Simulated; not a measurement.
# Simulated STM of Rh(110) with every second atom of each close-packed row removed

Wanted: filled- and empty-state images of Rh(110) with every second atom of each close-packed row removed.

Method: plane-wave DFT, r2SCAN, built-in PAW, in the first sound run; inputs show where later runs differ.

## 1. The structure

The cell holds 9 atoms: 9 Rh. Cell: a = 3.800 Å, b = 5.374 Å, c = 22.374 Å, α = 90.0°, β = 90.0°, γ = 90.0°. Vacuum lies along c.

As a file:

```cif
data_structure
_symmetry_space_group_name_H-M 'P 1'
_symmetry_Int_Tables_number 1
_cell_length_a 3.8000
_cell_length_b 5.3740
_cell_length_c 22.3740
_cell_angle_alpha 90.000
_cell_angle_beta 90.000
_cell_angle_gamma 90.000
_cell_volume 456.91
loop_
_atom_site_label
_atom_site_type_symbol
_atom_site_fract_x
_atom_site_fract_y
_atom_site_fract_z
_atom_site_occupancy
Rh1 Rh 0.00000 0.00000 0.37991 1
Rh2 Rh 0.00000 0.50000 0.37991 1
Rh3 Rh 0.50000 0.25000 0.43995 1
Rh4 Rh 0.50000 0.75000 0.43995 1
Rh5 Rh 0.00000 0.00000 0.50000 1
Rh6 Rh 0.00000 0.50000 0.50000 1
Rh7 Rh 0.50000 0.25000 0.56005 1
Rh8 Rh 0.50000 0.75000 0.56005 1
Rh9 Rh 0.00000 0.00000 0.62009 1
```

## 2. Relaxing the slab

The structure is relaxed first, because levels and dipoles at a surface follow the positions of the outer atoms.

Input file input.yaml:

```yaml
crystal:
  lattice:
    - [3.8, 0.0, 0.0]
    - [0.0, 5.374011537, 0.0]
    - [0.0, 0.0, 22.374011537]
  atoms:
    - { symbol: Rh, position: [0.0, 0.0, 0.3799050513] }
    - { symbol: Rh, position: [0.0, 0.5, 0.3799050513] }
    - { symbol: Rh, position: [0.5, 0.25, 0.4399525256] }
    - { symbol: Rh, position: [0.5, 0.75, 0.4399525256] }
    - { symbol: Rh, position: [0.0, 0.0, 0.5] }
    - { symbol: Rh, position: [0.0, 0.5, 0.5] }
    - { symbol: Rh, position: [0.5, 0.25, 0.5600474744] }
    - { symbol: Rh, position: [0.5, 0.75, 0.5600474744] }
    - { symbol: Rh, position: [0.0, 0.0, 0.6200949487] }
kpoints:
  mp_grid: { grid: [7, 5, 1] }
hamiltonian:
  xc: r2scan
scf:
  occupations: { method: fermi_dirac, width: 0.1 }
  convergence: { dr2_threshold: 1.0e-08 }
efield:
  axis: 3
  dipole_correction: true
  ramp_position: 0.97
  ramp_width: 0.06
relax:
  f_tol: 0.015
  max_steps: 90
  constraints: [{ sites: [0, 1, 2, 3] }]
output:
  write_potential: true
  write_density: true
  volumetric_format: npy
```

On the command line:

```bash
> dft run input.yaml --threads 4 --pin off --max-ram 6144MiB --backend cpu --events-out ev --progress --plain --runs-dir out
```

Numbers of over 12 decimals in the logs are rounded to 6 here.

The program printed:

```text
Engine: dft, aarch64-unknown-linux-gnu
Pseudopotentials: kind: paw
Pseudopotential: Rh, paw, valence charge 17, recommended cutoff 500 eV (meta_gga), Rh.paw
Functional definition: r2SCAN
  parameter k0 = 0.174
  parameter k1 = 0.065
  parameter a1 = 4.9479
  exchange = r2scan_x(k0 = k0, k1 = k1, a1 = a1)
  correlation = r2scan_c
Crystal: 9 atoms, lattice volume = 456.905 Å³
Basis set: ecut = 500 eV, 11527 PW (Γ), exchange–correlation on 120×160×720 points (64 copies of the dense FFT grid, shifted against one another)
Bands: 92, of which v1, the nominal top of the filled ones, is band 77 counted from 1 (76 counted from 0)
Symmetry: 4 space group operations
Space group: Pmm2 (ITA 25), of the structure as read, at distance tolerance 7.7e-5 Å
k-points: 12 of 35
Non-local potential: Rh, projectors of the file, l = 0: 3, l = 1: 2, l = 2: 2, l = 3: 1
PAW form: soft (Blöchl's): semilocal exchange-correlation on the pseudo side does not see the compensation charge
PAW frozen core: Rh, regenerated for the run's functional (the file was generated under x = pbe(κ = 0.804, μ = 0.219515), c = pbe(β = 0.066725))
PAW one-centre angular grid: Rh, 590 points (default); XC on 160 Gauss nodes
Initial density: superposition of atomic densities (neutral atoms: chi_scale 0, normalization atom), corrected by the library's trained network
Initial wavefunctions: pseudopotential atomic-orbital guess
Functional: x = r2scan, c = r2scan; τ floored in thin density (d = 2e-4 eV/Å³)
SCF iter   1: F=—  HF=-57729.832490 eV  |F-HF|=—  |Δ(HF+E_count)|=         —  Δρ=9.31e-3  dr2=7.64e-1  dr2_τ=7.98e-2  ethr=1.77e-3  p=0.021 e·Å  D=8.29e-3 V/Å  ΔV_dip=-0.19 eV  dr2_dipole=1.50e-1  V_vac-E_F(+/−)=4.46/4.65 eV  ⟨swp⟩=8.5  Hψ=4659  notcnv=0  defer=9
efield: sawtooth ramp at fractional position 0.9700 (set: `efield.ramp_position`, or a place that a band, a saddle search or an elastic batch's reference lends), width 0.0600; the density the first Hamiltonian is built on has a dipole p = 0.021 e·Å; the dipole correction subtracts the counter field D = 8.29e-3 V/Å, which shifts the + side's vacuum level by -0.19 eV against the − side's; the planar-averaged density in the ramp window peaks in size at 3.5e-5 e/Å³
preconditioner: auto → LDOS  [metal: Δε(μ)=0.015 eV  Ē_g=4.964 eV  σ=0.100 eV  W_gap=0.04  n_scr=92 (ndim 8)  ℏωp=15.6 eV  f_vac=0.640  D(μ)=18.64/eV (n_scr^D=152)  β→1.0]
SCF iter   2: F=—  HF=-57729.902447 eV  |F-HF|=—  |Δ(HF+E_count)|=   7.00e-2  Δρ=3.41e-3  dr2=3.97e-2  dr2_τ=6.04e-3  ethr=4.99e-4  p=0.027 e·Å  D=1.06e-2 V/Å  ΔV_dip=-0.24 eV  dr2_dipole=1.26e-4  V_vac-E_F(+/−)=4.38/4.61 eV  ⟨swp⟩=2.2  Hψ=1431  notcnv=0  defer=18
SCF iter   3: F=—  HF=-57729.910603 eV  |F-HF|=—  |Δ(HF+E_count)|=   8.16e-3  Δρ=1.94e-3  dr2=1.06e-2  dr2_τ=9.34e-4  ethr=2.59e-5  p=0.024 e·Å  D=9.69e-3 V/Å  ΔV_dip=-0.22 eV  dr2_dipole=4.98e-4  V_vac-E_F(+/−)=4.37/4.58 eV  ⟨swp⟩=2.0  Hψ=1737  notcnv=0  defer=18
SCF iter   4: F=—  HF=-57729.909379 eV  |F-HF|=—  |Δ(HF+E_count)|=   1.22e-3  Δρ=3.80e-4  dr2=1.06e-3  dr2_τ=3.80e-5  ethr=6.90e-6  p=0.026 e·Å  D=1.02e-2 V/Å  ΔV_dip=-0.23 eV  dr2_dipole=3.78e-5  V_vac-E_F(+/−)=4.34/4.57 eV  ⟨swp⟩=2.1  Hψ=1603  notcnv=0  defer=18
SCF iter   5: F=—  HF=-57729.909706 eV  |F-HF|=—  |Δ(HF+E_count)|=   3.27e-4  Δρ=1.85e-4  dr2=2.15e-4  dr2_τ=1.14e-5  ethr=6.94e-7  p=0.026 e·Å  D=1.02e-2 V/Å  ΔV_dip=-0.23 eV  dr2_dipole=7.88e-7  V_vac-E_F(+/−)=4.33/4.56 eV  ⟨swp⟩=2.0  Hψ=1656  notcnv=0  defer=18
SCF iter   6: F=—  HF=-57729.909681 eV  |F-HF|=—  |Δ(HF+E_count)|=   2.56e-5  Δρ=4.52e-5  dr2=1.76e-5  dr2_τ=9.32e-7  ethr=1.41e-7  p=0.026 e·Å  D=1.02e-2 V/Å  ΔV_dip=-0.23 eV  dr2_dipole=8.71e-7  V_vac-E_F(+/−)=4.33/4.55 eV  ⟨swp⟩=2.1  Hψ=1578  notcnv=0  defer=18
SCF iter   7: F=—  HF=-57729.909702 eV  |F-HF|=—  |Δ(HF+E_count)|=   2.16e-5  Δρ=1.99e-5  dr2=3.53e-6  dr2_τ=1.31e-7  ethr=1.15e-8  p=0.026 e·Å  D=1.02e-2 V/Å  ΔV_dip=-0.23 eV  dr2_dipole=3.18e-7  V_vac-E_F(+/−)=4.32/4.55 eV  ⟨swp⟩=3.2  Hψ=1906  notcnv=0  defer=18
SCF iter   8: F=—  HF=-57729.910323 eV  |F-HF|=—  |Δ(HF+E_count)|=   6.20e-4  Δρ=6.34e-6  dr2=2.08e-7  dr2_τ=1.04e-8  ethr=2.30e-9  p=0.026 e·Å  D=1.02e-2 V/Å  ΔV_dip=-0.23 eV  dr2_dipole=1.85e-10  V_vac-E_F(+/−)=4.32/4.55 eV  ⟨swp⟩=2.5  Hψ=1586  notcnv=0  defer=18
SCF iter   9: F=—  HF=-57729.910323 eV  |F-HF|=—  |Δ(HF+E_count)|=   1.19e-7  Δρ=1.87e-6  dr2=2.66e-8  dr2_τ=1.58e-9  ethr=1.36e-10  p=0.026 e·Å  D=1.02e-2 V/Å  ΔV_dip=-0.23 eV  dr2_dipole=1.25e-9  V_vac-E_F(+/−)=4.32/4.55 eV  ⟨swp⟩=2.0  Hψ=1631  notcnv=0  defer=18
SCF iter  10: F=-57729.910323 eV  HF=-57729.910323 eV  |F-HF|=1.46e-8  |Δ(HF+E_count)|=   1.95e-8  Δρ=8.05e-7  dr2=4.52e-9  dr2_τ=2.13e-10  ethr=6.54e-12  p=0.026 e·Å  D=1.02e-2 V/Å  ΔV_dip=-0.23 eV  dr2_dipole=4.08e-10  V_vac-E_F(+/−)=4.32/4.55 eV  ⟨swp⟩=9.7  Hψ=7682  notcnv=0
SCF 1 converged in 10 iterations: F = -57729.910323 eV  dr2 = 4.52e-9
  greatest PAW one-centre occupation: 1.001 electrons in one spin orbital (limit 2), on the Rh atom at site 8 (counted from 0), in its partial waves of l = 1
relax step   1: F+E_penalty+E_count = -57729.91032271 eV  Δ(F+E_penalty+E_count) = +0.000e0 eV  max|allowed force component| = 1.570e0 eV/Å  Δτ_max = 0.0000 Å  (10 SCF iters, accepted)
Initial density: handed on by an earlier stage of this run
Initial wavefunctions: those handed on with the density
SCF iter   1: F=—  HF=-57729.811227 eV  |F-HF|=—  |Δ(HF+E_count)|=         —  Δρ=2.47e-2  dr2=1.36e1  dr2_τ=6.21e0  ethr=3.10e-3  p=0.026 e·Å  D=1.02e-2 V/Å  ΔV_dip=-0.23 eV  dr2_dipole=3.21e0  V_vac-E_F(+/−)=4.26/4.49 eV  ⟨swp⟩=4.2  Hψ=2802  notcnv=0  defer=17
efield: sawtooth ramp at fractional position 0.9700 (set: `efield.ramp_position`, or a place that a band, a saddle search or an elastic batch's reference lends), width 0.0600; the density the first Hamiltonian is built on has a dipole p = 0.026 e·Å; the dipole correction subtracts the counter field D = 1.02e-2 V/Å, which shifts the + side's vacuum level by -0.23 eV against the − side's; the planar-averaged density in the ramp window peaks in size at 2.4e-5 e/Å³
preconditioner: auto → LDOS  [metal: Δε(μ)=0.013 eV  Ē_g=5.032 eV  σ=0.100 eV  W_gap=0.03  n_scr=92 (ndim 8)  ℏωp=15.6 eV  f_vac=0.647  D(μ)=18.44/eV (n_scr^D=152)  β→1.0]
SCF iter   2: F=—  HF=-57730.076014 eV  |F-HF|=—  |Δ(HF+E_count)|=   2.65e-1  Δρ=1.20e-2  dr2=1.10e0  dr2_τ=2.03e-1  ethr=3.10e-3  p=0.071 e·Å  D=2.81e-2 V/Å  ΔV_dip=-0.63 eV  dr2_dipole=3.38e-1  V_vac-E_F(+/−)=4.00/4.63 eV  ⟨swp⟩=2.1  Hψ=2023  notcnv=0  defer=18
[...]
SCF iter   3: F=—  HF=-57730.074240 eV  |F-HF|=—  |Δ(HF+E_count)|=   2.36e-5  Δρ=6.18e-5  dr2=2.43e-5  dr2_τ=2.23e-6  ethr=8.84e-8  p=0.010 e·Å  D=3.84e-3 V/Å  ΔV_dip=-0.09 eV  dr2_dipole=3.40e-6  V_vac-E_F(+/−)=4.46/4.54 eV  ⟨swp⟩=2.5  Hψ=1981  notcnv=0  defer=19
SCF iter   4: F=—  HF=-57730.074248 eV  |F-HF|=—  |Δ(HF+E_count)|=   8.41e-6  Δρ=2.93e-5  dr2=4.93e-6  dr2_τ=2.84e-7  ethr=1.59e-8  p=0.010 e·Å  D=3.83e-3 V/Å  ΔV_dip=-0.09 eV  dr2_dipole=4.64e-7  V_vac-E_F(+/−)=4.46/4.54 eV  ⟨swp⟩=2.0  Hψ=1575  notcnv=0  defer=19
SCF iter   5: F=—  HF=-57730.074879 eV  |F-HF|=—  |Δ(HF+E_count)|=   6.30e-4  Δρ=1.22e-5  dr2=1.35e-6  dr2_τ=5.66e-8  ethr=3.22e-9  p=0.010 e·Å  D=3.84e-3 V/Å  ΔV_dip=-0.09 eV  dr2_dipole=1.58e-7  V_vac-E_F(+/−)=4.46/4.54 eV  ⟨swp⟩=2.5  Hψ=2003  notcnv=0  defer=19
SCF iter   6: F=—  HF=-57730.074879 eV  |F-HF|=—  |Δ(HF+E_count)|=   5.48e-8  Δρ=3.52e-6  dr2=1.58e-7  dr2_τ=3.05e-9  ethr=8.85e-10  p=0.010 e·Å  D=3.85e-3 V/Å  ΔV_dip=-0.09 eV  dr2_dipole=1.85e-8  V_vac-E_F(+/−)=4.46/4.54 eV  ⟨swp⟩=2.1  Hψ=1514  notcnv=0  defer=19
SCF iter   7: F=-57730.074879 eV  HF=-57730.074879 eV  |F-HF|=3.67e-9  |Δ(HF+E_count)|=   2.07e-8  Δρ=1.32e-6  dr2=9.41e-9  dr2_τ=4.34e-10  ethr=6.54e-12  p=0.010 e·Å  D=3.84e-3 V/Å  ΔV_dip=-0.09 eV  dr2_dipole=3.75e-10  V_vac-E_F(+/−)=4.46/4.54 eV  ⟨swp⟩=8.4  Hψ=8424  notcnv=0
SCF 6 converged in 7 iterations: F = -57730.074879 eV  dr2 = 9.41e-9
relax step   6: F+E_penalty+E_count = -57730.07487875 eV  Δ(F+E_penalty+E_count) = -2.081e-5 eV  max|allowed force component| = 9.196e-3 eV/Å  Δτ_max = 0.0046 Å  (7 SCF iters, accepted)
NSCF: frozen V_eff on 12 k-points
the band table was solved once a step of the walk had ended and its energy, with any forces and stress, was formed, with the checks that follow a solve (5788 applications of the Hamiltonian). They found nothing against the state; the energy, forces and stress were not computed again (output.eigenvalues in the input reference)
iter 1 solved again at ethr=5.93e-12 eV; its pass at ethr=3.10e-3 eV (dr2=9.08e-9 eV) is discarded
SCF iter   1: F=—  HF=-57730.074879 eV  |F-HF|=—  |Δ(HF+E_count)|=         —  Δρ=1.32e-6  dr2=9.41e-9  dr2_τ=4.34e-10  ethr=5.93e-12  p=0.010 e·Å  D=3.84e-3 V/Å  ΔV_dip=-0.09 eV  dr2_dipole=3.75e-10  V_vac-E_F(+/−)=4.46/4.54 eV  ⟨swp⟩=1.7  Hψ=3705  notcnv=0
efield: sawtooth ramp at fractional position 0.9700 (kept from the solve that this one continues, or follows in the run), width 0.0600; the density the first Hamiltonian is built on has a dipole p = 0.010 e·Å; the dipole correction subtracts the counter field D = 3.84e-3 V/Å, which shifts the + side's vacuum level by -0.09 eV against the − side's; the planar-averaged density in the ramp window peaks in size at 1.8e-5 e/Å³
preconditioner: auto → LDOS  [metal: Δε(μ)=0.012 eV  Ē_g=5.021 eV  σ=0.100 eV  W_gap=0.03  n_scr=92 (ndim 8)  ℏωp=15.6 eV  f_vac=0.647  D(μ)=18.31/eV (n_scr^D=152)  β→1.0]
iter 2 met the thresholds in force, and the SCF goes on: an eigenvalue changes by 3.35 meV, over its tolerance of 3.16 meV (output.eigenvalues, Limitations)
SCF iter   2: F=-57730.074879 eV  HF=-57730.074879 eV  |F-HF|=7.49e-10  |Δ(HF+E_count)|=   9.52e-9  Δρ=6.03e-7  dr2=3.18e-9  dr2_τ=1.22e-10  ethr=5.93e-12  p=0.010 e·Å  D=3.84e-3 V/Å  ΔV_dip=-0.09 eV  dr2_dipole=2.74e-11  V_vac-E_F(+/−)=4.46/4.54 eV  ⟨swp⟩=9.0  Hψ=7396  notcnv=0
SCF iter   3: F=-57730.074879 eV  HF=-57730.074879 eV  |F-HF|=6.62e-10  |Δ(HF+E_count)|=   1.08e-9  Δρ=4.34e-7  dr2=1.31e-9  dr2_τ=5.52e-11  ethr=2.08e-12  p=0.010 e·Å  D=3.84e-3 V/Å  ΔV_dip=-0.09 eV  dr2_dipole=6.66e-11  V_vac-E_F(+/−)=4.46/4.54 eV  ⟨swp⟩=7.1  Hψ=7153  notcnv=0
SCF 7 converged in 3 iterations: F = -57730.074879 eV  dr2 = 1.31e-9
NSCF: frozen V_eff on 12 k-points
the band table was solved once a step of the walk had ended and its energy, with any forces and stress, was formed, with the checks that follow a solve (5207 applications of the Hamiltonian). They found nothing against the state; the energy, forces and stress were not computed again (output.eigenvalues in the input reference)
WARN: The output density's exchange-correlation potential varies sharply where the density is thin. Do not read a vacuum level from v_tot or v_xc, or from such a field of the output density. On a cell that repeats whose density bears no net charge and no dipole along the vacuum's axis use v_es (v_loc + v_h of the components); under efield.dipole_correction with no amplitude use v_es + v_field, which holds any externa [...]
SCF converged after 3 iterations
an eigenvalue changed by more than its tolerance at an iteration that met the thresholds in force, so the SCF went on 1 time: the last check found none over its tolerance
Free energy (F): -57730.074879 eV
Harris-Foulkes:  -57730.074879 eV  (|F-HF|=6.62e-10)
Internal energy: -57729.483586 eV  (E = F + TS)
E sigma→0 (E₀):  -57729.779232 eV
Entropy (-TS):   -0.591293 eV (-65.699 meV/atom)
Fermi energy:    2.697725 eV
Dipole field:    D = 0.003837 V/Å  (p = 0.009688 e·Å, saw-weighted, corrected)
Work function:   Φ+ = 4.4587 eV   Φ− = 4.5445 eV
Levels:          The Fermi level and band energies are counted from a zero that moves with the ramp; work functions are not
--- Per-component energies (eV) ---
  E_band       = -3837.877855
  E_kinetic    = 5147.762793
  E_local      = -221159.538807  (includes V_loc(G=0)·N_el)
  E_nonlocal   = 3214.667409
  E_hartree    = 107029.777871
  E_xc         = -1938.258683
  E_vxc        = -2808.998684  (∫ρ·V_xc dr)
  E_paw        = -32444.288937  (= ΣΔE_a)
  E_vpaw       = -2482.694409  (= ΣTr[D̂ρ^β])
  E_aug_tail   = 0.005855  (compensation charges beyond the density's cutoff)
  E_vtau       = 191.164276  (kinetic-family band-sum trace: ∫τ·v_τ [+ j·A + Jᵃ·Aᵃ] dr)
  E_efield     = 0.000019  (sawtooth field / dipole correction)
  E_vefield    = 0.197650  (∫n·V_field dr)
  E_ewald      = 82423.718529
  E_core_change = -3.329635  (= ΣΔE_core)
  E_smearing   = -0.591293  (= −TS)
  E_closure    = -0.000000  (closes the sum)
  Σ components = -57730.074879   (vs F -57730.074879, Δ=0.00e0)
--- Forces (eV/Å), atoms counted from 1 ---
  atom   1  Rh    -0.00000000    -0.00000000     0.82566004
  atom   2  Rh    -0.00000000     0.00000000     0.98551819
  atom   3  Rh     0.00000000     0.15475359    -0.90509457
  atom   4  Rh     0.00000000    -0.15475359    -0.90509457
  atom   5  Rh     0.00000000     0.00000000    -0.00918525
  atom   6  Rh     0.00000000    -0.00000000     0.00743689
  atom   7  Rh    -0.00000000    -0.00014376     0.00168923
  atom   8  Rh     0.00000000     0.00014376     0.00168923
  atom   9  Rh    -0.00000000     0.00000000    -0.00261875
  max |Σ_I F_I| component: 4.30e-7 eV/Å
--- Band table (eV; the first three rows and the last of 12) ---
  k-point 0: bands = [... 73 lower, 2.6073, 2.8487, 2.8824, 2.8865, 3.1024, 3.1205, 3.1814, 3.4015, ... 11 higher]
  k-point 1: bands = [... 73 lower, 2.4940, 2.6736, 2.7945, 2.8420, 2.8635, 3.0773, 3.1951, 3.3182, ... 11 higher]
  k-point 2: bands = [... 73 lower, 2.3730, 2.3812, 2.3952, 2.6820, 2.7050, 2.7204, 2.8870, 2.9916, ... 11 higher]
  k-point 11: bands = [... 73 lower, 1.8821, 2.0651, 2.2697, 2.4302, 2.5948, 2.6863, 2.7363, 3.0318, ... 11 higher]
--- Relaxed structure (6 steps of the walk, 6 accepted, 0 SCFs on fresh bases) ---
  F+E_penalty+E_count = -57730.07487875 eV   max|allowed force component| = 9.196e-3 eV/Å
  atoms:
    - { symbol: Rh, position: [0.0, 0.0, 0.379905] }
    - { symbol: Rh, position: [0.0, 0.5, 0.379905] }
    - { symbol: Rh, position: [0.500000, 0.25, 0.439953] }
    - { symbol: Rh, position: [0.500000, 0.75, 0.439953] }
    - { symbol: Rh, position: [0, 0, 0.497550] }
    - { symbol: Rh, position: [0, 0.5, 0.498817] }
    - { symbol: Rh, position: [0.500000, 0.255949, 0.558977] }
    - { symbol: Rh, position: [0.500000, 0.744051, 0.558977] }
    - { symbol: Rh, position: [0, 0, 0.610555] }
```

Wall time 3.6 min (4 threads of Arm Neoverse V1, shared host); peak memory 2.2 GiB; 14 min of CPU time.

The steps of the relaxation:

| step | energy less that of the first step (eV) | largest force component (eV/Å) |
| --- | --- | --- |
| 1 | 0.0000 | 1.5700 |
| 2 | -0.1512 | 0.3789 |
| 3 | -0.1619 | 0.1208 |
| 4 | -0.1643 | 0.0476 |
| 5 | -0.1645 | 0.0168 |
| 6 | -0.1646 | 0.0092 |

The run keeps the 4 symmetry operations that it works with, so distortions that break them were not tested.

The atoms that moved most (Å):

| atom | dx | dy | dz | length |
| --- | --- | --- | --- | --- |
| Rh9 | 0.000 | 0.000 | -0.213 | 0.213 |
| Rh5 | 0.000 | 0.000 | -0.055 | 0.055 |
| Rh7 | 0.000 | 0.032 | -0.024 | 0.040 |
| Rh8 | 0.000 | -0.032 | -0.024 | 0.040 |
| Rh6 | 0.000 | 0.000 | -0.026 | 0.026 |

Final coordinates:

```cif
data_structure
_symmetry_space_group_name_H-M 'P 1'
_symmetry_Int_Tables_number 1
_cell_length_a 3.8000
_cell_length_b 5.3740
_cell_length_c 22.3740
_cell_angle_alpha 90.000
_cell_angle_beta 90.000
_cell_angle_gamma 90.000
_cell_volume 456.91
loop_
_atom_site_label
_atom_site_type_symbol
_atom_site_fract_x
_atom_site_fract_y
_atom_site_fract_z
_atom_site_occupancy
Rh1 Rh 0.00000 0.00000 0.37991 1
Rh2 Rh 0.00000 0.50000 0.37991 1
Rh3 Rh 0.50000 0.25000 0.43995 1
Rh4 Rh 0.50000 0.75000 0.43995 1
Rh5 Rh 0.00000 0.00000 0.49755 1
Rh6 Rh 0.00000 0.50000 0.49882 1
Rh7 Rh 0.50000 0.25595 0.55898 1
Rh8 Rh 0.50000 0.74405 0.55898 1
Rh9 Rh 0.00000 0.00000 0.61056 1
```

This step gave:

```yaml
energy_at_zero_smearing: -57729.7792 eV
work_function_upper_face: 4.459 eV
work_function_lower_face: 4.544 eV
dipole_along_the_normal: 0.009688 e·Å
step_between_the_vacuum_levels: -0.08585 eV
```

The relaxation took 6 steps and lowered the energy by 0.16 eV; the largest force on the free atoms ends at 0.0092 eV/Å.

The work function of the upper face is 4.46 eV.

(Continued in part 2 of 3.)

[Logs are printed without paths, hosts, clocks, repeated set-up lines and the standing remarks that a program may print on its own settings, such as how far it seeks lower states.]

[Hosts, paths, dates, database ids (printed as entryN), source tags and the programs' standing remarks are cut or masked in the printed files.]
